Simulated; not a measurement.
## CsH (rocksalt (001) film, 5 layers): band gap by G0W0 on LDA

Wanted: the fundamental gap of CsH (rocksalt (001) film, 5 layers) with a many-body correction, and what it costs.

Method: LDA, then G0W0 on it, plane waves, PAW.

Most raw output is cut from this account.

### 1. The starting structure

The cell holds 10 atoms: 5 Cs and 5 H. Its edges and angles: a = 4.509 Å, b = 4.509 Å, c = 52.700 Å, α = 90.0°, β = 90.0°, γ = 90.0°. It derives from CsH. Vacuum lies along c.

The start is a generated structure, not a measured one. Spin-orbit coupling is left out unless a step names it. The default PAW set here is soft_2. Its files were made with PBE. The Coulomb interaction is cut off across the vacuum.

### 2. Relaxing the structure

Gaps follow bond lengths, so the structure is brought to rest first.

This step: DFT, LDA, plane waves, PAW.

Input file input.yaml:

```yaml
crystal:
  lattice:
    - [4.5085128368, 0.0, 0.0]
    - [0.0, 4.5085128368, 0.0]
    - [0.0, 0.0, 52.7]
  atoms:
    - { symbol: Cs, position: [0.0, 0.0, 0.3790132827] }
    - { symbol: H, position: [0.5, 0.5, 0.3790132827] }
    - { symbol: Cs, position: [0.5, 0.5, 0.4395066413] }
    - { symbol: H, position: [0.0, 0.0, 0.4395066413] }
    - { symbol: Cs, position: [0.0, 0.0, 0.5] }
    - { symbol: H, position: [0.5, 0.5, 0.5] }
    - { symbol: Cs, position: [0.5, 0.5, 0.5604933587] }
    - { symbol: H, position: [0.0, 0.0, 0.5604933587] }
    - { symbol: Cs, position: [0.0, 0.0, 0.6209867173] }
    - { symbol: H, position: [0.5, 0.5, 0.6209867173] }
  periodic: [true, true, false]
kpoints:
  mp_grid: { grid: [6, 6, 1] }
hamiltonian:
  xc: lda
scf:
  occupations: { method: fermi_dirac, width: 0.02 }
relax:
  f_tol: 0.02
  max_steps: 100
output:
  write_density: true
  write_potential: true
  elf: true
  volumetric_format: npy
```

The run is started by

```bash
$ dft run input.yaml --threads 4 --pin off --max-ram 17510MiB --backend cpu --events-out ev --progress --plain --runs-dir out
```

Run time: 33 s. Hardware: 4 threads of Arm Neoverse V2, shared host; peak memory 1.5 GiB; 2.1 min of CPU time.

The steps of the relaxation:

```csv
step,energy less that of the first step (eV),largest force component (eV/Å)
1,0.0000,0.1228
2,-0.0488,0.0718
3,-0.0643,0.0544
4,-0.0698,0.0229
5,-0.0706,0.0030
```

Forces are held to the 16 operations that the run works with; a distortion that breaks them can't arise in this run.

The atoms that moved most (Å):

```csv
atom,dx,dy,dz,length
H10,0.000,0.000,-0.381,0.381
H2,0.000,0.000,0.381,0.381
Cs9,0.000,0.000,-0.323,0.323
Cs1,0.000,0.000,0.323,0.323
Cs3,0.000,0.000,0.166,0.166
Cs7,0.000,0.000,-0.166,0.166
H4,0.000,0.000,0.128,0.128
H8,0.000,0.000,-0.128,0.128
```

The relaxed structure:

```cif
data_structure
_symmetry_space_group_name_H-M 'P 1'
_symmetry_Int_Tables_number 1
_cell_length_a 4.5085
_cell_length_b 4.5085
_cell_length_c 52.7000
_cell_angle_alpha 90.000
_cell_angle_beta 90.000
_cell_angle_gamma 90.000
_cell_volume 1071.22
loop_
_atom_site_label
_atom_site_type_symbol
_atom_site_fract_x
_atom_site_fract_y
_atom_site_fract_z
_atom_site_occupancy
Cs1 Cs 0.00000 0.00000 0.38514 1
H2 H 0.50000 0.50000 0.38624 1
Cs3 Cs 0.50000 0.50000 0.44266 1
H4 H 0.00000 0.00000 0.44194 1
Cs5 Cs 0.00000 0.00000 0.50000 1
H6 H 0.50000 0.50000 0.50000 1
Cs7 Cs 0.50000 0.50000 0.55734 1
H8 H 0.00000 0.00000 0.55806 1
Cs9 Cs 0.00000 0.00000 0.61486 1
H10 H 0.50000 0.50000 0.61376 1
```

### 3. Bands along the symmetry lines

Levels along a band path, at the cheap level, show where the edges lie and whether the meshes to come will hold them.

The cell differs from the one that the last finished run ended in (c 52.700 → 47.400 Å).

Input file input.yaml:

```yaml
crystal:
  lattice:
    - [4.5085128368, 0.0, 0.0]
    - [0.0, 4.5085128368, 0.0]
    - [0.0, 0.0, 47.4]
  atoms:
    - { symbol: Cs, position: [0.0, 0.0, 0.3722986079] }
    - { symbol: H, position: [0.5, 0.5, 0.3735148479] }
    - { symbol: Cs, position: [0.5, 0.5, 0.4362516392] }
    - { symbol: H, position: [0.0, 0.0, 0.4354455591] }
    - { symbol: Cs, position: [0.0, 0.0, 0.5] }
    - { symbol: H, position: [0.5, 0.5, 0.5] }
    - { symbol: Cs, position: [0.5, 0.5, 0.5637483608] }
    - { symbol: H, position: [0.0, 0.0, 0.5645544409] }
    - { symbol: Cs, position: [0.0, 0.0, 0.6277013921] }
    - { symbol: H, position: [0.5, 0.5, 0.6264851521] }
  periodic: [true, true, false]
kpoints:
  mp_grid: { grid: [4, 4, 1] }
  band_path:
    path: [[0, 0, 0], [0.5, 0, 0], [0.5, 0.5, 0], [0, 0.5, 0], [0, 0, 0]]
    npoints: 10
hamiltonian:
  xc: lda
scf:
  occupations: { method: fermi_dirac, width: 0.02 }
  n_extra_bands: 7
output:
  eigenvalues: true
  forces: true
  stress: true
  write_density: true
  write_potential: true
  elf: true
  volumetric_format: npy
```

Run time: 17 s. Hardware: 4 threads; peak memory 1.4 GiB.

This step gave:

- filled bands: 25
- gap: 1.957 eV
- valence top at: X
- conduction bottom at: X
- least direct gap: 1.957 eV
- cell height: 47.40 Å
- thickness between outer atoms: 12.11 Å
- ionisation potential (top face): 3.314 eV
- electron affinity (top face): 1.357 eV

The gap is direct, at (0.500, 0.000, 0.000).

Electronic bands along the path, in eV, zero at the top of the highest nominally filled band:

```csv
point,band 22,band 23,band 24,band 25,band 26,band 27,band 28,band 29
Γ,-1.46,-1.34,-1.10,-1.08,2.58,2.58,2.69,3.05
halfway,-0.94,-0.94,-0.66,-0.60,2.62,2.69,2.85,3.12
X,-0.56,-0.29,-0.16,0.00,1.96,1.99,2.44,2.48
halfway,-0.95,-0.68,-0.56,-0.40,2.74,2.78,3.06,3.11
S,-1.30,-1.01,-0.90,-0.74,2.89,2.89,3.30,3.30
halfway,-0.95,-0.68,-0.56,-0.40,2.74,2.78,3.06,3.11
Y,-0.56,-0.29,-0.16,0.00,1.96,1.99,2.44,2.48
halfway,-0.94,-0.94,-0.66,-0.60,2.62,2.69,2.85,3.12
Γ,-1.46,-1.34,-1.10,-1.08,2.58,2.58,2.69,3.05
```

Electrostatic potential energy in the ca plane at fractional y = 0.000, with atoms of Cs and H within 0.2 Å of it. With pseudopotentials it is smooth inside the atoms' cores, unlike the true potential.

Values in eV, 7 rows by 16 columns, each cell a mean:
```
  0   0   0   0   0  -1  -3 -24 -27  -7  -2  -6  -1 -23 -27  -8
  0   0   0   0   0   0  -2 -11 -14  -2   1   1  -1 -10 -15  -3
  0   0   0   0   0   0   0  -2  -2  -1   0   0   0  -2  -2  -1
  0   0   0   0   0   0   0  -1  -1   0   0  -1   0  -1  -1  -1
  0   0   0   0   0   0  -1  -3  -4  -1   0   0   0  -3  -4  -1
  0   0   0   0   0   0  -2 -16 -21  -3   1   1  -1 -15 -21  -4
  0   0   0   0   0  -1  -4 -25 -27  -8  -4 -11  -2 -24 -26 -10
```
Columns run along c (16.0 Å, from fractional 0.20 to 0.54 of the cell; values clipped at the 3rd and 97th percentile), rows up along a (4.5 Å). Atoms in or near the plane, at fractional coordinates: Cs at (0.37, 0.00), H at (0.44, 0.00), Cs at (0.50, 0.00).

ELF in the ca plane at fractional y = 0.000, with atoms of Cs and H within 0.2 Å of it. It is the smooth field of the valence electrons, not physical close to the nuclei.

Values in units of 1e-1, 7 rows by 16 columns, each cell a mean:
```
0.0 0.0 0.0 0.0 0.0 0.3 5.2 7.5 6.0 4.4 8.4 9.9 3.3 7.6 5.7 5.0
0.0 0.0 0.0 0.0 0.0 0.1 2.3 7.4 8.0 2.3 5.6 7.2 1.4 6.9 8.1 2.8
0.0 0.0 0.0 0.0 0.0 0.0 0.2 1.6 2.0 0.3 0.6 0.7 0.2 1.4 2.1 0.3
0.0 0.0 0.0 0.0 0.0 0.0 0.0 0.1 0.2 0.1 0.1 0.1 0.1 0.1 0.2 0.1
0.0 0.0 0.0 0.0 0.0 0.0 0.5 3.3 3.9 0.6 1.5 1.9 0.3 2.9 4.1 0.8
0.0 0.0 0.0 0.0 0.0 0.1 3.4 8.2 8.5 3.2 7.1 8.9 2.0 7.8 8.4 3.7
0.0 0.0 0.0 0.0 0.0 0.4 5.6 6.6 4.4 4.7 8.5 9.9 3.6 6.9 4.1 5.3
```
Columns run along c (16.0 Å, from fractional 0.20 to 0.54 of the cell), rows up along a (4.5 Å). Atoms in or near the plane, at fractional coordinates: Cs at (0.37, 0.00), H at (0.44, 0.00), Cs at (0.50, 0.00).

### 4. The quasiparticle correction

G0W0 replaces the xc potential by the self-energy, built once from these orbitals. Only a window of levels is corrected, while the sums run over the empty bands that the input names.

This step: G0W0 on LDA, plane waves, PAW.

input.yaml, the sections that differ from step 3:

```yaml
kpoints:
  mp_grid: { grid: [4, 4, 1] }
scf:
  occupations: { method: fixed }
  convergence: { dr2_threshold: 1.0e-10 }
gw:
  n_empty_bands: 660
  ecut_chi: 45.0
  qp_bands: [v3, c3]
  qp_kpoints: band_edges
  screening: { model: contour_deformation }
# crystal, hamiltonian: as in step 3
# output: removed
```

The job ended after 7.2 min (4 threads; peak memory 8.9 GiB).

Numbers from this step:

- bands summed: 685
- plane waves in the screening matrix: 703
- q-points in the mesh: 16
- G0W0 gap on the mesh: 4.173 eV
- k of the valence top: 0, -0.5, 0
- k of the conduction bottom: 0, -0.5, 0
- starting gap on the mesh: 1.957 eV
- Z at the valence top: 0.7467
- Z at the conduction bottom: 0.8177
- least direct G0W0 gap on the computed points: 4.173 eV

The gap on the mesh goes from 1.96 eV to 4.17 eV, a correction of +2.22 eV. Between the two edge states, bare exchange in place of the xc potential would open the gap by 7.28 eV, and correlation takes back 5.06 eV.

Limits: finite bands, cutoff and mesh; coarse mesh for a sheet; no spin-orbit coupling. v1 is the top filled band, c1 the lowest empty one. The levels before and after the correction (eV, zero at the valence-band top of each column):

```csv
,conduction bottom,valence top
Kohn-Sham,1.96,0.00
G0W0,4.17,0.00
```

```csv
,level,occupation,energy (eV)
Kohn-Sham,(0 -0.5 0) v3,2,-0.290
Kohn-Sham,(0 -0.5 0) v2,2,-0.165
Kohn-Sham,(0 -0.5 0) v1,2,0.000
Kohn-Sham,(0 -0.5 0) c1,0,1.957
Kohn-Sham,(0 -0.5 0) c2,0,1.986
Kohn-Sham,(0 -0.5 0) c3,0,2.437
G0W0,(0 -0.5 0) v3,2,-0.246
G0W0,(0 -0.5 0) v2,2,-0.192
G0W0,(0 -0.5 0) v1,2,0.000
G0W0,(0 -0.5 0) c1,0,4.173
G0W0,(0 -0.5 0) c2,0,4.187
G0W0,(0 -0.5 0) c3,0,4.676
```

The parts of the quasiparticle energy at the two band edges (eV; QP = start + Σx + Σc − Vxc):

```csv
run,edge,start,Σx,Σc,Vxc,Z,QP
G0W0,valence top,-3.31,-13.88,2.04,-10.71,0.75,-4.45
G0W0,conduction bottom,-1.36,-3.70,-3.02,-7.81,0.82,-0.27
```

### 5. What spin-orbit coupling does to the gap

The many-body steps leave out spin-orbit coupling, so its effect is taken from a two-component run, with twice the bands.

This step: DFT, LDA with spin-orbit coupling, plane waves, PAW.

input.yaml, the sections that differ from step 4:

```yaml
kpoints:
  mp_grid: { grid: [4, 4, 1] }
  band_path:
    path: [[0.0, 0.0, 0.0], [0.5, 0.0, 0.0], [0.5, 0.5, 0.0], [0.0, 0.5, 0.0]]
    npoints: 1
scf:
  occupations: { method: fixed }
  n_extra_bands: 14
magnetization:
  noncollinear: true
  spin_orbit: true
output:
  eigenvalues: true
  forces: true
  stress: true
  write_density: true
  write_potential: true
  elf: true
  volumetric_format: npy
# crystal, hamiltonian: as in step 4
# gw: removed
```

Run time: 66 s. Hardware: 4 threads; peak memory 3.6 GiB; 4.3 min of CPU time.

This step gave:

```
gap                             : 1.958 eV
valence top at                  : X
conduction bottom at            : X
least direct gap                : 1.958 eV
cell height                     : 47.40 Å
thickness between outer atoms   : 12.11 Å
ionisation potential (top face) : 3.315 eV
electron affinity (top face)    : 1.357 eV
```

The gap is that of LDA.

With spin-orbit coupling the LDA gap goes from 1.957 eV to 1.958 eV, a change of +0.001 eV, read at the same corners and edge points and on the mesh. Added to the G0W0 gap, 4.173 eV, it gives 4.173 eV.

### 6. Results

```
LDA gap                    : 1.96 eV, direct
G0W0 gap on the mesh       : 4.17 eV, from k = (0.000, -0.500, 0.000) to k = (0.000, -0.500, 0.000)
with the spin-orbit change : 4.17 eV
GW settings                : 4×4×1 mesh, 660 empty bands, screening to 45 eV
known limits               : not at the basis limit; coarse mesh for a sheet
```

In words: The correction moves the gap on the mesh from 1.96 eV to 4.17 eV (+2.22 eV): the valence edge shifts by −1.13 eV and the conduction edge by +1.08 eV on the run's own scale; in a sheet such absolute shifts are far from their band limit. Z is 0.75 and 0.82 at the edges, as usual for well-defined quasiparticles. The GW step took 7.2 min, about 26 times the 17 s of the LDA step. The run is at finite bands, cutoff and mesh; with a second rung (298 bands and 25 eV gave 4.11 eV, 685 bands and 45 eV 4.17 eV), a line in one over the bands estimates the limit at 4.22 eV on this mesh. In a film the band edges may be surface states, so its gap need not approach the bulk's. At these cutoffs the gaps of films stand short of the band limit, often by tenths of an eV, while the trend with thickness is less touched. The mesh in the plane is coarse for a sheet; gap and any exciton binding can still move on denser ones.

[Paths, hosts, dates, memory and timing lines, banners, echoed tables and standing remarks are left out of the program output.]

[Logs are printed without paths, hosts, clocks, repeated set-up lines and the standing remarks that a program may print on its own settings, such as how far it seeks lower states.]

[Runs of the session that timed out or met a known fault of the program may be left out.]

[Cells called generated may have been cut or substituted from an entry of the Crystallography Open Database or the Materials Project.]

[Hosts, paths, dates, database ids (printed as entryN), source tags and the programs' standing remarks are cut or masked in the printed files.]
